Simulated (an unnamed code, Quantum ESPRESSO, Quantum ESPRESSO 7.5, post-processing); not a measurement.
# In chain with one P atom in line: ballistic transmission

Aim: the zero-bias transmission with pwcond for this junction: In chain with one P atom in line.

Method: plane-wave DFT, PBE, GBRV ultrasoft pseudopotentials (cross-check by the unnamed code with PAW datasets), in Quantum ESPRESSO 7.5.

Most raw output is cut from this account.

## Step 1: Starting point

The cell holds 11 atoms: 10 In and 1 P. Cell: a = 7.500 Å, b = 7.500 Å, c = 31.466 Å, α = 90.0°, β = 90.0°, γ = 90.0°. Regions: left lead, 5 atoms (5 In); channel, 1 atom (1 P); right lead, 5 atoms (5 In). Vacuum lies along a and b. The structure is stacked along c, and the current runs across the ab planes.

Coordinates:

```cif
data_structure
_symmetry_space_group_name_H-M 'P 1'
_symmetry_Int_Tables_number 1
_cell_length_a 7.5000
_cell_length_b 7.5000
_cell_length_c 31.4662
_cell_angle_alpha 90.000
_cell_angle_beta 90.000
_cell_angle_gamma 90.000
_cell_volume 1769.97
loop_
_atom_site_label
_atom_site_type_symbol
_atom_site_fract_x
_atom_site_fract_y
_atom_site_fract_z
_atom_site_occupancy
In1 In 0.50000 0.50000 0.00000 1
In2 In 0.50000 0.50000 0.09375 1
In3 In 0.50000 0.50000 0.18750 1
In4 In 0.50000 0.50000 0.28125 1
In5 In 0.50000 0.50000 0.37501 1
P6 P 0.50000 0.50000 0.45312 1
In7 In 0.50000 0.50000 0.53124 1
In8 In 0.50000 0.50000 0.62499 1
In9 In 0.50000 0.50000 0.71875 1
In10 In 0.50000 0.50000 0.81250 1
In11 In 0.50000 0.50000 0.90625 1
```

## Step 2: Ground state

One periodic cell holds a stretch of lead, the junction and more lead; the atoms stay as built.

File scf.in:

```
&control
  prefix = 'scf'
  outdir = './out'
  pseudo_dir = './pseudo'
  calculation = 'scf'
  tprnfor = .true.
/
&system
  ibrav = 0
  nat = 11
  ntyp = 2
  ecutwfc = 34
  ecutrho = 170
  occupations = 'smearing'
  smearing = 'mv'
  degauss = 0.01
/
&electrons
  conv_thr = 1e-07
  mixing_beta = 0.25
  electron_maxstep = 120
  mixing_mode = 'local-TF'
/
ATOMIC_SPECIES
  In  114.8180  in_pbe_v1.4.uspp.F.UPF
  P   30.9738  p_pbe_v1.5.uspp.F.UPF
CELL_PARAMETERS angstrom
  7.50000000000000 0.00000000000000 0.00000000000000
  0.00000000000000 7.50000000000000 0.00000000000000
  0.00000000000000 0.00000000000000 31.46620000000000
ATOMIC_POSITIONS crystal
  In  0.500000000000 0.500000000000 0.000000000000
  In  0.500000000000 0.500000000000 0.093751390381
  In  0.500000000000 0.500000000000 0.187502780762
  In  0.500000000000 0.500000000000 0.281254171142
  In  0.500000000000 0.500000000000 0.375005561523
  P   0.500000000000 0.500000000000 0.453124304810
  In  0.500000000000 0.500000000000 0.531243048096
  In  0.500000000000 0.500000000000 0.624994438477
  In  0.500000000000 0.500000000000 0.718745828858
  In  0.500000000000 0.500000000000 0.812497219238
  In  0.500000000000 0.500000000000 0.906248609619
K_POINTS automatic
  1 1 3 0 0 0
```

Started as:

```sh
$ OMP_NUM_THREADS=1 mpirun -n 2 pw.x -nk 1 -in scf.in > scf.out
```

Hardware: 2 MPI ranks of Arm Neoverse N1, shared host.

Read from the output:

* free energy: -18358.2170 eV
* Fermi energy: -1.287 eV

The run needed 30 iterations to bring the estimated error under 1e-07 Ry; the largest force on any atom, held or free, is 0.84 eV/Å.

## Step 3: The open system

prefixt takes both regions from one run: the lead from 0 to bdl, the scattering region from bdl to bds (units of alat). ikind = 1 puts the same lead on both sides. The program's T_tot counts both spins in a run without spin; the tables below give T per spin.

File cond.in:

```
&inputcond
  outdir = './out'
  prefixt = 'scf'
  tran_file = 'cond.dat'
  bdl = 0.7866666667
  bds = 4.1954933333
  ikind = 1
  ewind = 4.0
  epsproj = 1e-05
  nz1 = 7
  energy0 = 2.0
  denergy = -0.1
/
1
  0.00000000 0.00000000 1.00000000
41
```

Started as:

```sh
$ OMP_NUM_THREADS=1 mpirun -n 2 pwcond.x -in cond.in > cond.out
```

Hardware: 2 MPI ranks.

This step gave:

- lead channels at the Fermi level, one spin: 3
- transmission at the Fermi level, one spin: 1.452
- conductance: 1.452 G₀

Per spin. The open channels by energy, zero at the Fermi level:

```tsv
energy (eV)	open channels
-2.00	1
-1.90	0
-1.80	0
-1.70	0
-1.60	0
-1.50	0
-1.40	0
-1.20	1
-1.10	1
-1.00	1
-0.90	1
-0.80	1
-0.70	1
-0.60	1
-0.50	1
-0.40	1
-0.30	1
-0.20	1
-0.10	3
0.00	3
0.10	3
0.20	3
0.30	3
0.40	3
0.50	3
0.60	3
0.70	3
0.80	3
0.90	3
1.00	3
1.10	3
1.20	3
1.40	3
1.50	3
1.60	3
1.70	3
1.80	3
1.90	3
2.00	3
```

Per spin. Transmission against energy, zero at the Fermi level:

```tsv
energy (eV)	transmission
-2.00	0.972
-1.90	0
-1.80	0
-1.70	0
-1.60	0
-1.50	0
-1.40	0
-1.20	0.156
-1.10	0.407
-1.00	0.526
-0.90	0.595
-0.80	0.641
-0.70	0.673
-0.60	0.698
-0.50	0.716
-0.40	0.731
-0.30	0.743
-0.20	0.753
-0.10	1.50
0.00	1.45
0.10	1.39
0.20	1.31
0.30	1.25
0.40	1.24
0.50	1.25
0.60	1.29
0.70	1.34
0.80	1.41
0.90	1.47
1.00	1.49
1.10	1.64
1.20	1.69
1.40	1.82
1.50	1.91
1.60	2.01
1.70	2.11
1.80	2.23
1.90	2.34
2.00	2.45
```

At no point does T exceed the number of channels.

## Step 4: Transmission with pwcond.x, with nz1 = 1

A sensitivity test on the input.

cond.w.in, as its differences from the input of step 3:

```diff
@@ -3,3 +3,3 @@
   prefixt = 'scf'
-  tran_file = 'cond.dat'
+  tran_file = 'cond.w.dat'
   bdl = 0.7866666667
@@ -9,3 +9,3 @@
   epsproj = 1e-05
-  nz1 = 7
+  nz1 = 1
   energy0 = 2.0
```

Started as:

```sh
$ OMP_NUM_THREADS=1 mpirun -n 2 pwcond.x -in cond.w.in > cond.w.out
```

The changed values were drawn from a wide range, not chosen for quality; the comparison shows what they did here together.

Beside the run it was changed from:

```tsv
quantity	this run	unchanged run	difference
transmission at the Fermi level, one spin	1.452	1.452	3.5e-4
lead channels at the Fermi level, one spin	3	3	0
```

Over all energies T moves by up to 0.045, at -1.2 eV.

The physical values in this table stay within 0.05 %.

## Step 5: The same in the unnamed code

As a check, the same structure is run in the unnamed code.

Level of this step: plane-wave DFT, PBE, unnamed-code PAW (unnamed code).

File input.yaml:

```yaml
crystal:
  lattice:
    - [7.5, 0.0, 0.0]
    - [0.0, 7.5, 0.0]
    - [0.0, 0.0, 31.4662]
  atoms:
    - { symbol: In, position: [0.5, 0.5, 0.0] }
    - { symbol: In, position: [0.5, 0.5, 0.0937513904] }
    - { symbol: In, position: [0.5, 0.5, 0.1875027808] }
    - { symbol: In, position: [0.5, 0.5, 0.2812541711] }
    - { symbol: In, position: [0.5, 0.5, 0.3750055615] }
    - { symbol: P, position: [0.5, 0.5, 0.4531243048] }
    - { symbol: In, position: [0.5, 0.5, 0.5312430481] }
    - { symbol: In, position: [0.5, 0.5, 0.6249944385] }
    - { symbol: In, position: [0.5, 0.5, 0.7187458289] }
    - { symbol: In, position: [0.5, 0.5, 0.8124972192] }
    - { symbol: In, position: [0.5, 0.5, 0.9062486096] }
kpoints:
  mp_grid: { grid: [1, 1, 4] }
hamiltonian:
  xc: pbe
scf:
  occupations: { method: fermi_dirac, width: 0.1 }
  convergence: { dr2_threshold: 1.0e-08 }
output:
  transmission:
    leads: [[0, 1]]
    e_range: [-2.0, 2.0]
    de: 0.05
    kmesh: [1, 1]
    reduced_basis: true
  write_potential: true
  write_density: true
  volumetric_format: npy
```

Started as:

```sh
$ dft run input.yaml --threads 2 --pin off --max-ram 4096MiB --backend cpu --events-out ev --progress --plain --runs-dir out
```

Run time: 2.3 min. Hardware: 2 threads; peak memory 2.2 GiB.

Numbers from this step:

* free energy: -56721.4340 eV
* energy at zero smearing: -56721.0986 eV
* smearing term TS: 0.6708 eV
* Fermi energy: -1.281 eV
* symmetry operations: 16
* transmission at the Fermi level, one spin: 1.346
* step of the lead's Hamiltonian over a period: 20.1 meV

Per spin. The transmission by energy, zero at the Fermi level:

energy (eV), transmission and a bar:
```
   -2.000       0.00 
   -1.800       0.00 
   -1.600       0.00 
   -1.400       0.00 
   -1.200       0.36 ####
   -1.000       0.58 #######
   -0.800       0.66 ########
   -0.600       0.70 #########
   -0.400       0.73 #########
   -0.200       0.75 #########
    0.000       1.35 ################
    0.200       1.33 ################
    0.400       1.29 ################
    0.600       1.33 ################
    0.800       1.43 #################
    1.000       1.56 ###################
    1.200       1.70 #####################
    1.400       1.87 #######################
    1.600       2.06 #########################
    1.800       2.27 ############################
    2.000       2.47 ##############################
```

Per spin. Open channels against energy, zero at the Fermi level:

```tsv
energy (eV)	open channels
-1.400	0
-1.200	1
-1.000	1
-0.800	1
-0.600	1
-0.400	1
-0.200	1
0.000	3
0.200	3
0.400	3
0.600	3
0.800	3
1.000	3
1.200	3
1.400	3
1.600	3
1.800	3
2.000	3
```

The unnamed code finds T = 1.35 against pwcond's 1.45.

## Step 6: All levels side by side

All levels:

```tsv
step	T at the Fermi level (per spin)	conductance (G0)	r.m.s. T(E) from the first	CPU time of the step (s)	peak memory (GiB)
unnamed code	1.346	-	0	264.3	2.243
pwcond	1.452	1.452	0.1727	-	-
pwcond, changed setting	1.452	1.452	0.1779	-	-
```

Per spin. Transmission against energy, zero at the Fermi level:

```tsv
energy (eV)	unnamed code	pwcond	pwcond, changed setting
-2.00	0	0.972	1.000
-1.90	0	0	0
-1.70	0	0	0
-1.60	0	0	0
-1.40	0	0	0
-1.30	0	0	0
-1.20	0.363	0.156	0.111
-1.00	0.583	0.526	0.519
-0.90	0.630	0.595	0.592
-0.80	0.662	0.641	0.640
-0.60	0.704	0.698	0.698
-0.50	0.718	0.716	0.718
-0.30	0.740	0.743	0.745
-0.20	0.748	0.753	0.755
-0.10	1.08	1.50	1.50
0.00	1.35	1.45	1.45
0.10	1.37	1.39	1.39
0.20	1.33	1.31	1.31
0.30	1.30	1.25	1.26
0.50	1.30	1.25	1.25
0.60	1.33	1.29	1.29
0.80	1.43	1.41	1.41
0.90	1.49	1.47	1.47
1.00	1.56	1.49	1.50
1.20	1.70	1.69	1.69
1.30	1.78	1.75	1.75
1.40	1.87	1.82	1.82
1.60	2.06	2.01	2.01
1.70	2.16	2.11	2.11
1.90	2.37	2.34	2.34
2.00	2.47	2.45	2.45
```

## Step 7: A check by hand

G = 1.45 × 77.48 µS = 113 µS a cell, a resistance of 8.89 kΩ.

## Step 8: Summary of results

```yaml
conductance_from_t_at_the_fermi_level_a_cell: 1.45 G₀
lead_channels_per_spin: 3.00
the_same_conductance_by_dft: 1.35 G₀
```

**Reading.** The junction conducts 1.45 G₀ a cell at the Fermi level (PBE, GBRV ultrasoft). At the Fermi level the junction passes 48 % of what the leads offer. At the Fermi level pwcond and the unnamed code differ by 7.9 %. Over -2 to 2 eV, T lies between 0 and 2.5 per spin. The geometry is as built, not relaxed, and the leads are short.

[Logs are printed without paths, hosts, clocks, repeated set-up lines and the standing remarks that a program may print on its own settings, such as how far it seeks lower states.]

[Hosts, paths, dates, database ids (printed as entryN), source tags and the programs' standing remarks are cut or masked in the printed files.]

[Maps of the electrostatic potential energy from the unnamed code leave out the sawtooth potential of an applied field or a dipole correction, so their vacuum need not be flat; planar profiles and work functions include it.]
